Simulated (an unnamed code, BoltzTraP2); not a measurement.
## Strain and the band edges of Na3SBr (invented, antiperovskite type)

What does a small strain do to the gap and valleys of Na3SBr (invented, antiperovskite type)? The cell was relaxed beforehand at this level; its volume lies 29.2 % under that of the starting entry.

Method: DFT LDA, scalar-relativistic, plane waves, PAW, in the unnamed code.

## Step 1: The starting structure

Symmetry: Pm-3m, No. 221, cubic system. The conventional cell has a = 5.099 Å, b = 5.099 Å, c = 5.099 Å, α = 90.00°, β = 90.00°, γ = 90.00°. Nearest to Br lie 12 Na at 3.61 Å. Nearest to S lie 6 Na at 2.55 Å. Nearest to Na lie 2 S at 2.55 Å and 8 Na at 3.61 Å and 4 Br at 3.61 Å. Farther neighbours and most contacts between anions are not listed.

## Step 2: Tight relaxation

The runs that follow take small differences, which need a base closer to rest than an ordinary relaxation gives.

input.yaml

```yaml
crystal:
  lattice:
    - [5.0988497261, 0.0, 0.0]
    - [0.0, 5.0988497261, 0.0]
    - [0.0, 0.0, 5.0988497261]
  atoms:
    - { symbol: Br, position: [0.0, 0.0, 0.0] }
    - { symbol: S, position: [0.5, 0.5, 0.5] }
    - { symbol: Na, position: [0.5, 0.5, 0.0] }
    - { symbol: Na, position: [0.5, 0.0, 0.5] }
    - { symbol: Na, position: [0.0, 0.5, 0.5] }
kpoints:
  mp_grid: { grid: [6, 6, 6] }
hamiltonian:
  xc: lda
scf:
  occupations: { method: fixed }
output:
  forces: true
  stress: true
  eigenvalues: true
  write_density: true
  write_potential: true
  elf: true
  volumetric_format: npy
relax:
  adjacent_minimum: "off"
  f_tol: 0.001
  max_steps: 60
  cell: { stress_tol: 0.01 }
```

Command:

```sh
$ dft run input.yaml --threads 4 --pin off --max-ram 9216MiB --backend cpu --events-out ev --progress --plain --runs-dir out
```

Numbers of over 12 decimals in the logs are rounded to 6 here.

Log:

```text
Engine: dft, aarch64-unknown-linux-gnu
Pseudopotentials: kind: paw
Pseudopotential: Br, paw, valence charge 7, recommended cutoff 420 eV (normal), Br.paw
Pseudopotential: S, paw, valence charge 6, recommended cutoff 420 eV (normal), S.paw
Pseudopotential: Na, paw, valence charge 9, recommended cutoff 420 eV (normal), Na.paw
Functional definition: SPW92
  exchange = slater_x
  correlation = pw_c
[...]
F+E_penalty+E_count = -7968.97773458 eV   max|allowed force component| = 7.198e-30 eV/Å   (the final SCF, on the basis selected at the relaxed cell)
  cell:  # Å, volume = 132.5164 Å³
    - [5.098274, 0, 0]
    - [0, 5.098274, 0]
    - [0, 0, 5.098274]
  atoms:
    - { symbol: Br, position: [0, 0, 0] }
    - { symbol: S, position: [0.5, 0.5, 0.5] }
    - { symbol: Na, position: [0.5, 0.5, 0] }
    - { symbol: Na, position: [0.5, 0, 0.5] }
    - { symbol: Na, position: [0, 0.5, 0.5] }
[key lines of the parts left out:]
SCF converged after 8 iterations
Free energy (F): -7968.977735 eV
Fermi energy:    1.245300 eV
P = ⅓ Tr σ = -0.0086 GPa (-0.086 kbar)
```

Run time: 3.1 s. Hardware: 4 threads of Arm Neoverse V2, shared host; peak memory 0.42 GiB; 11 s of CPU time.

Little changed from the start: no atom moved by 0.005 Å and no cell edge by 0.1 %.

Numbers from this step:

- free energy: -7968.9777 eV
- pressure: -0.008639 GPa
- energy per atom: -1593.7955 eV
- volume per atom: 26.50 Å³
- VBM k: 0, 0, 0
- CBM k: 0, 0, 0
- gap on the ground-state mesh: 2.414 eV
- direct gap on the ground-state mesh: 2.414 eV

## Step 3: Curvature at the band edges

The curvature is taken from levels at small steps around each extremum, in 13 directions and at two step lengths.

input.yaml

```yaml
crystal:
  lattice:
    - [5.0982744851, 0.0, 0.0]
    - [0.0, 5.0982744851, 0.0]
    - [0.0, 0.0, 5.0982744851]
  atoms:
    - { symbol: Br, position: [0.0, 0.0, 0.0] }
    - { symbol: S, position: [0.5, 0.5, 0.5] }
    - { symbol: Na, position: [0.5, 0.5, 0.0] }
    - { symbol: Na, position: [0.5, 0.0, 0.5] }
    - { symbol: Na, position: [0.0, 0.5, 0.5] }
kpoints:
  mp_grid: { grid: [6, 6, 6] }
hamiltonian:
  xc: lda
scf:
  occupations: { method: gaussian, width: 0.01 }
  n_extra_bands: 11
output:
  eigenvalues: true
  eigenstates:
    kpoints:
      - [0.0, 0.0, 0.0]
      - [0.006491325, 0.0, 0.0]
      - [0.0, 0.006491325, 0.0]
      - [0.0, 0.0, 0.006491325]
      - [0.00459006, 0.00459006, 0.0]
      - [0.00459006, -0.00459006, 0.0]
      - [0.00459006, 0.0, 0.00459006]
      - [0.00459006, 0.0, -0.00459006]
      [... 151 more points cut here ...]
checkpoint:
  read: start.run
  write: ck
  compress: false
  write_wavefunctions: false
  write_every: 100000
```

Log:

```text
[...]
Crystal: 5 atoms, lattice volume = 132.516 Å³
Basis set: ecut = 420 eV, 2553 PW (Γ)
Bands: 31, of which v1, the nominal top of the filled ones, is band 20 counted from 1 (19 counted from 0)
Symmetry: 48 space group operations
[...]
k-points: 20 of 216
[...]
--- Band table (eV; the first three rows and the last of 20) ---
  k-point 0: bands = [... 16 lower, -0.1196, 1.2453, 1.2453, 1.2453, 3.6596, 6.2900, 6.2900, 9.2540, ... 7 higher]
  k-point 1: bands = [... 16 lower, -0.0768, 0.9429, 1.1931, 1.1931, 4.1338, 6.4424, 6.5772, 9.0431, ... 7 higher]
  k-point 2: bands = [... 16 lower, 0.0219, 0.4734, 1.0749, 1.0749, 5.1212, 6.8688, 6.8754, 8.8229, ... 7 higher]
  k-point 19: bands = [... 16 lower, -0.3057, 0.4200, 0.4200, 0.4200, 7.4471, 7.4471, 7.4471, 7.9955, ... 7 higher]
[key lines of the parts left out:]
SCF converged after 3 iterations
Free energy (F): -7968.977735 eV
Fermi energy:    2.452487 eV
```

It took 6 s on 4 threads; peak memory 0.55 GiB; 23 s of CPU time.

Numbers from this step:

```yaml
gap: 2.414 eV
least_direct_gap_at_the_extrema: 2.414 eV
```

Principal masses from central differences at 0.008 and 0.03 1/Å; none where several bands meet, where no mass tensor could be fitted or where the gap at the point is too small for a parabola. Band extrema:

| band | point | k1 | k2 | k3 | valleys in the zone | degeneracy | E - E_VBM (eV) | direct gap there (eV) | m1 (m_e) | m2 (m_e) | m3 (m_e) | DOS mass of one valley (m_e) | conductivity mass (m_e) | non-parabolicity (1/eV) |
| --- | --- | --- | --- | --- | --- | --- | --- | --- | --- | --- | --- | --- | --- | --- |
| conduction | Γ | 0 | 0 | 0 | 1 | 1 | 2.414 | 2.414 | 0.293 | 0.293 | 0.293 | 0.293 | 0.293 | - |
| valence | Γ | 0 | 0 | 0 | 1 | 3 | 0 | 2.414 | - | - | - | - | - | - |
| valence | M | 0 | -0.5 | -0.5 | 3 | 1 | -0.1883 | 4.379 | 0.804 | 12.3 | 12.3 | 4.95 | 2.13 | - |

The refined gap is 2.414 eV, within a few meV of the value on the ground-state mesh. The valence top is threefold here, which spin–orbit coupling would split.

## Step 4: Strained cell: uniform, +0.5 %

Uniform scaling of the cell gives the volume potentials and the stiffness against it.

The cell differs from the one that the last finished run ended in (a 5.098 → 5.124 Å, b 5.098 → 5.124 Å, c 5.098 → 5.124 Å).

input.yaml

```yaml
crystal:
  lattice:
    - [5.1237658575, 0.0, 0.0]
    - [0.0, 5.1237658575, 0.0]
    - [0.0, 0.0, 5.1237658575]
  atoms:
    - { symbol: Br, position: [0.0, 0.0, 0.0] }
    - { symbol: S, position: [0.5, 0.5, 0.5] }
    - { symbol: Na, position: [0.5, 0.5, 0.0] }
    - { symbol: Na, position: [0.5, 0.0, 0.5] }
    - { symbol: Na, position: [0.0, 0.5, 0.5] }
kpoints:
  mp_grid: { grid: [4, 4, 4] }
hamiltonian:
  xc: lda
scf:
  occupations: { method: gaussian, width: 0.01 }
  n_extra_bands: 9
output:
  forces: true
  stress: true
  eigenvalues: true
  eigenstates: { kpoints: [[0.0, 0.0, 0.0], [0.0, 0.0, 0.0]] }
  write_potential: true
  volumetric_format: npy
```

Log:

```text
[...]
Crystal: 5 atoms, lattice volume = 134.514 Å³
Basis set: ecut = 420 eV, 2601 PW (Γ)
Bands: 29, of which v1, the nominal top of the filled ones, is band 20 counted from 1 (19 counted from 0)
Symmetry: 48 space group operations
[...]
k-points: 10 of 64
[...]
k-point 0: bands = [... 16 lower, -0.1907, 1.1464, 1.1464, 1.1464, 3.5374, 6.1837, 6.1837, 9.1457, ... 5 higher]
  k-point 1: bands = [... 16 lower, -0.1028, 0.6059, 1.0411, 1.0411, 4.4647, 6.5194, 6.6774, 8.7858, ... 5 higher]
  k-point 2: bands = [... 16 lower, 0.0057, 0.1909, 0.9142, 0.9142, 5.8561, 6.2737, 7.1628, 8.2615, ... 5 higher]
  k-point 9: bands = [... 16 lower, -0.3710, 0.3410, 0.3410, 0.3410, 7.3052, 7.3052, 7.3052, 7.8530, ... 5 higher]
[key lines of the parts left out:]
SCF converged after 7 iterations
Free energy (F): -7968.974950 eV
Fermi energy:    2.341885 eV
P = ⅓ Tr σ = -0.3475 GPa (-3.475 kbar)
```

It took 0.87 s on 4 threads; peak memory 0.37 GiB; 2.8 s of CPU time.

A gap read on the k-mesh alone can miss the band edges.

From the run's Fermi level; bands 1 to 20 are filled. Levels at the listed points:

| k1 | k2 | k3 | band 18 (eV) | band 19 (eV) | band 20 (eV) | band 21 (eV) | band 22 (eV) | band 23 (eV) |
| --- | --- | --- | --- | --- | --- | --- | --- | --- |
| 0 | 0 | 0 | -1.196 | -1.196 | -1.196 | 1.196 | 3.842 | 3.842 |
| 0 | 0 | 0 | -1.196 | -1.196 | -1.196 | 1.196 | 3.842 | 3.842 |

The pressure is -0.35 GPa.

## Step 5: Strained cell: uniform, -0.5 %

The opposite sign, so that central differences cancel the even orders.

The cell differs from the one that the last finished run ended in (a 5.124 → 5.073 Å, b 5.124 → 5.073 Å, c 5.124 → 5.073 Å).

input.yaml, as its differences from that of step 4:

```diff
@@ -2,5 +2,5 @@
   lattice:
-    - [5.1237658575, 0.0, 0.0]
-    - [0.0, 5.1237658575, 0.0]
-    - [0.0, 0.0, 5.1237658575]
+    - [5.0727831127, 0.0, 0.0]
+    - [0.0, 5.0727831127, 0.0]
+    - [0.0, 0.0, 5.0727831127]
   atoms:
```

Log:

```text
[...]
Crystal: 5 atoms, lattice volume = 130.539 Å³
Basis set: ecut = 420 eV, 2517 PW (Γ)
Bands: 29, of which v1, the nominal top of the filled ones, is band 20 counted from 1 (19 counted from 0)
Symmetry: 48 space group operations
[...]
k-points: 10 of 64
[...]
k-point 0: bands = [... 16 lower, -0.0466, 1.3481, 1.3481, 1.3481, 3.7851, 6.3980, 6.3980, 9.3646, ... 5 higher]
  k-point 1: bands = [... 16 lower, 0.0447, 0.7850, 1.2360, 1.2360, 4.7367, 6.7363, 6.9334, 9.0293, ... 5 higher]
  k-point 2: bands = [... 16 lower, 0.1579, 0.3523, 1.1012, 1.1012, 6.1267, 6.6103, 7.3673, 8.5764, ... 5 higher]
  k-point 9: bands = [... 16 lower, -0.2388, 0.5022, 0.5022, 0.5022, 7.5922, 7.5922, 7.5922, 8.1408, ... 5 higher]
[key lines of the parts left out:]
SCF converged after 7 iterations
Free energy (F): -7968.975058 eV
Fermi energy:    2.566614 eV
P = ⅓ Tr σ = 0.3577 GPa (3.577 kbar)
```

It took 0.86 s on 4 threads; peak memory 0.36 GiB; 2.8 s of CPU time.

From the run's Fermi level; bands 1 to 20 are filled. Levels at the listed points:

| k1 | k2 | k3 | band 18 (eV) | band 19 (eV) | band 20 (eV) | band 21 (eV) | band 22 (eV) | band 23 (eV) |
| --- | --- | --- | --- | --- | --- | --- | --- | --- |
| 0 | 0 | 0 | -1.218 | -1.218 | -1.218 | 1.218 | 3.831 | 3.831 |
| 0 | 0 | 0 | -1.218 | -1.218 | -1.218 | 1.218 | 3.831 | 3.831 |

The pressure is 0.36 GPa.

The run ends at a pressure of 0.36 GPa.

## Step 6: Strained cell: along z, +0.5 %

A stretch along z lowers the symmetry: it can split degenerate edges and shift valleys on the z axis against those on x and y.

The cell differs from the one that the last finished run ended in (a 5.073 → 5.098 Å, b 5.073 → 5.098 Å, c 5.073 → 5.124 Å).

input.yaml, as its differences from that of step 5:

```diff
@@ -2,5 +2,5 @@
   lattice:
-    - [5.0727831127, 0.0, 0.0]
-    - [0.0, 5.0727831127, 0.0]
-    - [0.0, 0.0, 5.0727831127]
+    - [5.0982744851, 0.0, 0.0]
+    - [0.0, 5.0982744851, 0.0]
+    - [0.0, 0.0, 5.1237658575]
   atoms:
```

Log:

```text
[...]
Crystal: 5 atoms, lattice volume = 133.179 Å³
Basis set: ecut = 420 eV, 2561 PW (Γ)
Bands: 29, of which v1, the nominal top of the filled ones, is band 20 counted from 1 (19 counted from 0)
Symmetry: 16 space group operations
[...]
k-points: 18 of 64
[...]
k-point 0: bands = [... 16 lower, -0.1391, 1.2106, 1.2135, 1.2135, 3.6186, 6.2370, 6.2720, 9.2077, ... 5 higher]
  k-point 1: bands = [... 16 lower, -0.0513, 0.6663, 1.1064, 1.1064, 4.5515, 6.6058, 6.7415, 8.8719, ... 5 higher]
  k-point 2: bands = [... 16 lower, 0.0572, 0.2477, 0.9778, 0.9778, 5.9429, 6.3709, 7.2381, 8.3751, ... 5 higher]
  k-point 17: bands = [... 16 lower, -0.3235, 0.3913, 0.3913, 0.3992, 7.3759, 7.4114, 7.4114, 7.9383, ... 5 higher]
[key lines of the parts left out:]
SCF converged after 7 iterations
Free energy (F): -7968.976564 eV
Fermi energy:    2.416049 eV
P = ⅓ Tr σ = -0.1222 GPa (-1.222 kbar)
```

The job ended after 1.2 s (4 threads; peak memory 0.4 GiB).

From the run's Fermi level; bands 1 to 20 are filled. Levels at the listed points:

| k1 | k2 | k3 | band 18 (eV) | band 19 (eV) | band 20 (eV) | band 21 (eV) | band 22 (eV) | band 23 (eV) |
| --- | --- | --- | --- | --- | --- | --- | --- | --- |
| 0 | 0 | 0 | -1.205 | -1.203 | -1.203 | 1.203 | 3.821 | 3.856 |
| 0 | 0 | 0 | -1.205 | -1.203 | -1.203 | 1.203 | 3.821 | 3.856 |

At this level the gap is 2.41 eV on the k-mesh of the self-consistent run, which can miss the band edges.

## Step 7: Strained cell: along z, -0.5 %

The opposite sign, so that central differences cancel the even orders.

The cell differs from the one that the last finished run ended in (c 5.124 → 5.073 Å).

input.yaml, as its differences from that of step 6:

```diff
@@ -4,3 +4,3 @@
     - [0.0, 5.0982744851, 0.0]
-    - [0.0, 0.0, 5.1237658575]
+    - [0.0, 0.0, 5.0727831127]
   atoms:
```

Log:

```text
[...]
Crystal: 5 atoms, lattice volume = 131.854 Å³
Basis set: ecut = 420 eV, 2545 PW (Γ)
Bands: 29, of which v1, the nominal top of the filled ones, is band 20 counted from 1 (19 counted from 0)
Symmetry: 16 space group operations
[...]
k-points: 18 of 64
[...]
k-point 0: bands = [... 16 lower, -0.0866, 1.2786, 1.2786, 1.2819, 3.7012, 6.3082, 6.3437, 9.2699, ... 5 higher]
  k-point 1: bands = [... 16 lower, -0.0085, 0.7228, 1.1685, 1.1685, 4.6472, 6.6484, 6.8679, 8.9416, ... 5 higher]
  k-point 2: bands = [... 16 lower, 0.1047, 0.2937, 1.0354, 1.0354, 6.0373, 6.5101, 7.2906, 8.4605, ... 5 higher]
  k-point 17: bands = [... 16 lower, -0.2815, 0.4425, 0.4502, 0.4502, 7.4832, 7.4832, 7.5192, 8.0391, ... 5 higher]
[key lines of the parts left out:]
SCF converged after 7 iterations
Free energy (F): -7968.976598 eV
Fermi energy:    2.491566 eV
P = ⅓ Tr σ = 0.1129 GPa (1.129 kbar)
```

Elapsed: 1.2 s, on 4 threads; peak memory 0.4 GiB; 4.2 s of CPU time.

From the run's Fermi level; bands 1 to 20 are filled. Levels at the listed points:

| k1 | k2 | k3 | band 18 (eV) | band 19 (eV) | band 20 (eV) | band 21 (eV) | band 22 (eV) | band 23 (eV) |
| --- | --- | --- | --- | --- | --- | --- | --- | --- |
| 0 | 0 | 0 | -1.213 | -1.213 | -1.21 | 1.21 | 3.817 | 3.852 |
| 0 | 0 | 0 | -1.213 | -1.213 | -1.21 | 1.21 | 3.817 | 3.852 |

The run ends at a pressure of 0.11 GPa.

(Part 1 of 2 ends here.)

[Launcher and loader lines and one remark on files are left out of these logs.]

[Logs are printed without paths, hosts, clocks, repeated set-up lines and the standing remarks that a program may print on its own settings, such as how far it seeks lower states.]

[Hosts, paths, dates, database ids (printed as entryN), source tags and the programs' standing remarks are cut or masked in the printed files.]
